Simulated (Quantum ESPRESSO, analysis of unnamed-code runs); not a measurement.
# C (Fd-3m):N3V (0), vertical and relaxed excitation energies (Quantum ESPRESSO), part 2 of 2

What does it cost to excite N3V (0) in C (Fd-3m), and how much of it does the lattice take up? Model: a cell of 64 host atoms with 1 site emptied and 3 N put on sites of the host.

Quantum ESPRESSO 7.5; Quantum ESPRESSO plane-wave DFT, PBE, GBRV 1.5 PBE potentials; Delta-SCF excited state of a defect supercell.

So far: The structure; Relaxation of the ground state.

## 3. Relaxation with one electron moved

Level of this step: Quantum ESPRESSO plane-wave DFT, PBE, GBRV 1.5 PBE potentials; Delta-SCF by typed occupations, relaxation of all atoms (Quantum ESPRESSO).

With occupations typed band by band, the forces are those of the excited state. The program orders bands by energy in each iteration, so the occupations follow the order, not the orbital.

One spin-down electron is taken from bands 126 to 127, in equal parts and put into band 128; the levels lie 2.11 eV apart.

The input, pw.in:

```
&CONTROL
  calculation = 'relax'
  prefix = 'pwscf'
  outdir = './tmp'
  pseudo_dir = './pseudo'
  tprnfor = .true.
  disk_io = 'low'
  nstep = 90
  forc_conv_thr = 0.00047
  etot_conv_thr = 0.0001
/
&SYSTEM
  ibrav = 0
  A = 7.14189184
  nat = 63
  ntyp = 2
  ecutwfc = 45
  ecutrho = 360
  nbnd = 136
  occupations = 'from_input'
  nspin = 2
  starting_magnetization(1) = 0.125
  starting_magnetization(2) = 0.1
  nosym = .true.
/
&ELECTRONS
  conv_thr = 6d-08
  electron_maxstep = 140
  mixing_beta = 0.25
  startingpot = 'file'
  startingwfc = 'file'
/
&IONS
  ion_dynamics = 'bfgs'
/
ATOMIC_SPECIES
C     12.0110 c_pbe_v1.2.uspp.F.UPF
N     14.0070 n_pbe_v1.2.uspp.F.UPF
CELL_PARAMETERS alat
   1.0000000002    0.0000000000    0.0000000000
   0.0000000000    1.0000000002    0.0000000000
   0.0000000000    0.0000000000    1.0000000002
ATOMIC_POSITIONS alat
C     -0.0008336914   -0.0002800624   -0.0003007213
C      0.0014595697    0.2503633581    0.2503379543
[... 13 atom lines left out ...]
N      0.3642684153    0.3648720328    0.6368749492
[... 6 atom lines left out ...]
N      0.3642411686    0.6369927317    0.3647040397
[... 14 atom lines left out ...]
N      0.6363796828    0.3647082984    0.3648071799
[... 19 atom lines left out ...]
C      0.7476227356    0.5003139988    0.7481464508
C      0.7476076816    0.7480891059    0.5003416218
C      0.6372557759    0.6377539154    0.6377709547
[... 2 atom lines left out ...]
C      0.8754346509    0.8759556771    0.6240253201
K_POINTS gamma
OCCUPATIONS
1 1 1 1 1 1 1 1 1 1
1 1 1 1 1 1 1 1 1 1
1 1 1 1 1 1 1 1 1 1
1 1 1 1 1 1 1 1 1 1
1 1 1 1 1 1 1 1 1 1
1 1 1 1 1 1 1 1 1 1
1 1 1 1 1 1 1 1 1 1
1 1 1 1 1 1 1 1 1 1
1 1 1 1 1 1 1 1 1 1
1 1 1 1 1 1 1 1 1 1
1 1 1 1 1 1 1 1 1 1
1 1 1 1 1 1 1 1 1 1
1 1 1 1 1 1 1 1 0 0
0 0 0 0 0 0

1 1 1 1 1 1 1 1 1 1
1 1 1 1 1 1 1 1 1 1
1 1 1 1 1 1 1 1 1 1
1 1 1 1 1 1 1 1 1 1
1 1 1 1 1 1 1 1 1 1
1 1 1 1 1 1 1 1 1 1
1 1 1 1 1 1 1 1 1 1
1 1 1 1 1 1 1 1 1 1
1 1 1 1 1 1 1 1 1 1
1 1 1 1 1 1 1 1 1 1
1 1 1 1 1 1 1 1 1 1
1 1 1 1 1 1 1 1 1 1
1 1 1 1 1 0.5 0.5 1 0 0
0 0 0 0 0 0
```

Command:

```bash
OMP_NUM_THREADS=1 mpirun -n 4 pw.x -in pw.in > pw.out
```

Log:

```text
[shortened: banners, details of potentials and solvers, and blank lines are left out]
[banner, memory and clock lines left out]
     gamma-point specific algorithms are used
     bravais-lattice index     =            0
     lattice parameter (alat)  =      13.4962  a.u.
     unit-cell volume          =    2458.3086 (a.u.)^3
     number of atoms/cell      =           63
     number of atomic types    =            2
     number of electrons       =       255.00
     number of Kohn-Sham states=          136
     kinetic-energy cutoff     =      45.0000  Ry
     charge density cutoff     =     360.0000  Ry
     scf convergence threshold =      6.0E-08
     mixing beta               =       0.2500
     number of iterations used =            8  plain     mixing
     energy convergence thresh.=      1.0E-04
     force convergence thresh. =      4.7E-04
     Exchange-correlation= SLA  PW   PBE  PBE
                           (   1   4   3   4   0   0   0)
     nstep                     =           90
     crystal axes: (cart. coord. in units of alat)
               a(1) = (   1.000000   0.000000   0.000000 )
               a(2) = (   0.000000   1.000000   0.000000 )
               a(3) = (   0.000000   0.000000   1.000000 )
     PseudoPot. # 1 for C  read from file:
     c_pbe_v1.2.uspp.F.UPF
     Pseudo is Ultrasoft + core correction, Zval =  4.0
     PseudoPot. # 2 for N  read from file:
     n_pbe_v1.2.uspp.F.UPF
     Pseudo is Ultrasoft + core correction, Zval =  5.0
     atomic species   valence    mass     pseudopotential
     C                 4.00    12.01100     C ( 1.00)
     N                 5.00    14.00700     N ( 1.00)
     Starting magnetic structure
     atomic species   magnetization
     C               0.125
     N               0.100
     No symmetry found
     site n.     atom                  positions (alat units)
         1        C      tau(   1) = (  -0.0008337  -0.0002801  -0.0003007  )
[...]
number of k points=     1
                       cart. coord. in units 2pi/alat
        k(    1) = (   0.0000000   0.0000000   0.0000000), wk =   1.0000000
     Dense  grid:   141621 G-vectors     FFT dimensions: (  81,  81,  81)
     Smooth grid:    50189 G-vectors     FFT dimensions: (  60,  60,  60)
     Occupations read from input
      Spin-up
        1.0000   1.0000   1.0000   1.0000   1.0000   1.0000   1.0000   1.0000
[...]
Spin-down
        1.0000   1.0000   1.0000   1.0000   1.0000   1.0000   1.0000   1.0000
[...]
Generating pointlists ...
     new r_m :   0.0850 (alat units)  1.1476 (a.u.) for type    1
     new r_m :   0.0850 (alat units)  1.1476 (a.u.) for type    2
     The initial density is read from file :
     ./tmp/pwscf.save/charge-density
[...]
-8.8108  -7.3170  -7.3155  -6.7229  -6.2697  -6.2693  -5.9240  -5.1465
[...]
k = 0.0000 0.0000 0.0000 (  6267 PWs)   bands (ev):
    -8.7728  -7.2471  -7.2457  -6.6750  -6.2507  -6.2503  -5.9071  -5.1098
[...]
highest occupied, lowest unoccupied level (ev):    15.7627   17.0632
!    total energy              =    -748.37410849 Ry
     estimated scf accuracy    <       0.00000004 Ry
[...]
total magnetization       =     1.00 Bohr mag/cell
     absolute magnetization    =     1.06 Bohr mag/cell
     convergence has been achieved in  12 iterations
     Forces acting on atoms (cartesian axes, Ry/au):
     atom    1 type  1   force =     0.00211395    0.00209916    0.00205309
[...]
Total force =     0.136942     Total SCF correction =     0.000200
[...]
number of scf cycles    =   1
     number of bfgs steps    =   0
     energy             new  =    -748.3741084893 Ry
     new trust radius        =       0.0466810985 bohr
[...]
ATOMIC_POSITIONS (alat)
C               -0.0006770583       -0.0001245258       -0.0001485983
[...]
Self-consistent Calculation
[...]
k = 0.0000 0.0000 0.0000 (  6267 PWs)   bands (ev):
[...]
k = 0.0000 0.0000 0.0000 (  6267 PWs)   bands (ev):
[...]
highest occupied, lowest unoccupied level (ev):    15.5956   17.0856
!    total energy              =    -748.38407236 Ry
[...]
convergence has been achieved in   7 iterations
     Forces acting on atoms (cartesian axes, Ry/au):
[...]
Total force =     0.003077     Total SCF correction =     0.000035
[...]
number of scf cycles    =   6
     number of bfgs steps    =   5
     energy             old  =    -748.3840279952 Ry
     energy             new  =    -748.3840723608 Ry
     CASE: energy            _new < energy            _old
     new trust radius        =       0.0014324088 bohr
[...]
ATOMIC_POSITIONS (alat)
[...]
Self-consistent Calculation
[...]
k = 0.0000 0.0000 0.0000 (  6267 PWs)   bands (ev):
    -8.8207  -7.3446  -7.3445  -6.7408  -6.2656  -6.2656  -5.9312  -5.1435
[...]
k = 0.0000 0.0000 0.0000 (  6267 PWs)   bands (ev):
    -8.7816  -7.2729  -7.2729  -6.6932  -6.2464  -6.2464  -5.9142  -5.1075
[...]
highest occupied, lowest unoccupied level (ev):    15.5955   17.0853
!    total energy              =    -748.38408125 Ry
[...]
convergence has been achieved in   7 iterations
     Forces acting on atoms (cartesian axes, Ry/au):
     atom    1 type  1   force =     0.00038128    0.00038118    0.00038031
[...]
Total force =     0.001440     Total SCF correction =     0.000017
[...]
bfgs converged in   7 scf cycles and   6 bfgs steps
[...]
End of BFGS Geometry Optimization
     Final energy             =    -748.3840812485 Ry
[...]
ATOMIC_POSITIONS (alat)
C               -0.0008870858       -0.0003418117       -0.0003668857
```

Step by step:

```tsv
step	energy less that of the first step (eV)
0	0.0000
1	-0.1029
2	-0.1271
3	-0.1332
4	-0.1350
5	-0.1356
6	-0.1357
```

The atoms that moved most (Å):

```tsv
atom	dx	dy	dz	length
C60	-0.021	-0.021	-0.021	0.036
C58	-0.001	0.029	-0.001	0.029
C57	0.029	0.000	0.000	0.029
C59	0.000	0.000	0.029	0.029
N16	-0.019	-0.019	-0.001	0.027
N38	-0.001	-0.018	-0.019	0.026
N23	-0.019	-0.001	-0.018	0.026
C50	0.008	-0.007	0.009	0.014
```

First to last step the energy falls by 0.136 eV; the largest move, 0.036 Å, is that of C60.

## 4. Single points along the line

The straight line between the two minima reduces the change of structure to one coordinate; points past both ends test how harmonic the wells are.

R(λ) = R₀ + λ (R₁ − R₀), centre of mass held: λ = 0 is the minimum of the ground state, λ = 1 that of the excited state. One of the runs, excited state at λ = 0:

Changes to pw.in since step 3:

```diff
@@ -1,3 +1,3 @@
 &CONTROL
-  calculation = 'relax'
+  calculation = 'scf'
   prefix = 'pwscf'
@@ -7,5 +7,2 @@
   disk_io = 'low'
-  nstep = 90
-  forc_conv_thr = 0.00047
-  etot_conv_thr = 0.0001
 /
@@ -31,5 +28,2 @@
   startingwfc = 'file'
-/
-&IONS
-  ion_dynamics = 'bfgs'
 /
```

Log:

```text
[shortened: banners, details of potentials and solvers, and blank lines are left out]
[banner, memory and clock lines left out]
     gamma-point specific algorithms are used
     bravais-lattice index     =            0
     lattice parameter (alat)  =      13.4962  a.u.
     unit-cell volume          =    2458.3086 (a.u.)^3
     number of atoms/cell      =           63
     number of atomic types    =            2
     number of electrons       =       255.00
     number of Kohn-Sham states=          136
     kinetic-energy cutoff     =      45.0000  Ry
     charge density cutoff     =     360.0000  Ry
     scf convergence threshold =      6.0E-08
     mixing beta               =       0.2500
     number of iterations used =            8  plain     mixing
     Exchange-correlation= SLA  PW   PBE  PBE
                           (   1   4   3   4   0   0   0)
     crystal axes: (cart. coord. in units of alat)
               a(1) = (   1.000000   0.000000   0.000000 )
[...]
total energy              =    -748.35334790 Ry
     estimated scf accuracy    <       0.27542064 Ry
     total magnetization       =     1.00 Bohr mag/cell
[...]
iteration # 11     ecut=    45.00 Ry     beta= 0.25
[...]
k = 0.0000 0.0000 0.0000 (  6267 PWs)   bands (ev):
    -8.8107  -7.3168  -7.3154  -6.7229  -6.2697  -6.2693  -5.9240  -5.1466
[...]
k = 0.0000 0.0000 0.0000 (  6267 PWs)   bands (ev):
    -8.7727  -7.2470  -7.2456  -6.6750  -6.2507  -6.2503  -5.9071  -5.1099
[...]
highest occupied, lowest unoccupied level (ev):    15.7630   17.0632
!    total energy              =    -748.37410851 Ry
     estimated scf accuracy    <       0.00000003 Ry
[...]
total magnetization       =     1.00 Bohr mag/cell
     absolute magnetization    =     1.06 Bohr mag/cell
     convergence has been achieved in  11 iterations
     Forces acting on atoms (cartesian axes, Ry/au):
     atom    1 type  1   force =     0.00211441    0.00209965    0.00205352
[...]
Total force =     0.136952     Total SCF correction =     0.000381
```

Hardware: 4 MPI ranks.

Energies over each state's relaxed minimum (eV):

```tsv
λ	Q (amu½ Å)	excited state	ground state
-0.5	-0.166	0.3037	0.0354
0	0.000	0.1357	0.0000
0.33	0.109	0.0610	0.0157
0.67	0.222	0.0147	0.0645
1	0.331	0.0000	0.1440
1.5	0.497	0.0353	0.3250
```

## 5. Configuration-coordinate diagram

Each curve is fitted by a parabola E = ½ Ω² Q² through its minimum; S = relaxation energy / ħΩ.

ΔQ = 0.331 amu½ Å, ΔR = 0.094 Å, modal mass 12.5 amu.

```tsv
state	ħΩ (meV)	relaxation energy (eV)	S	largest miss (meV)
excited state	101.5	0.136	1.34	1.5
ground state	104.9	0.144	1.37	0.7
```

## 6. Results

- relaxed excitation energy (PBE): 2.09 eV
- vertical energy up: 2.22 eV
- vertical energy down: 1.94 eV
- ΔQ: 0.33 amu½ Å
- Huang–Rhys factor on the line (ground state): 1.4

The relaxed excitation costs 2.09 eV, with vertical energies of 2.22 eV up and 1.94 eV down. From the minimum of the ground state to that of the excited state the largest moves are 0.03 to 0.04 Å, by 4 C and 3 N atoms, 1.7 to 2.5 Å from the defect's centre. The vertical energy up is 0.12 eV above the difference of the two Kohn–Sham levels. Both levels gather near the centre or stand apart from the bands in the table of levels, so this is read as a transition between defect levels. The occupation is shared over close levels; a relaxation onto one of them, such as a Jahn–Teller distortion, wasn't tried, so ΔQ and S leave it out. No dipole was computed. Limits: one start from small random displacements, which can miss a deeper distorted minimum; one cell of 63 atoms at the zone centre, images 7.1 Å apart; that one point can miss the host's band edges, so a level near an edge may be bound by the sampling alone; PBE makes the gap too small and tends to spread out bound carriers.

[Logs are printed without paths, hosts, clocks, repeated set-up lines and the standing remarks that a program may print on its own settings, such as how far it seeks lower states.]

[Hosts, paths, dates, database ids (printed as entryN), source tags and the programs' standing remarks are cut or masked in the printed files.]
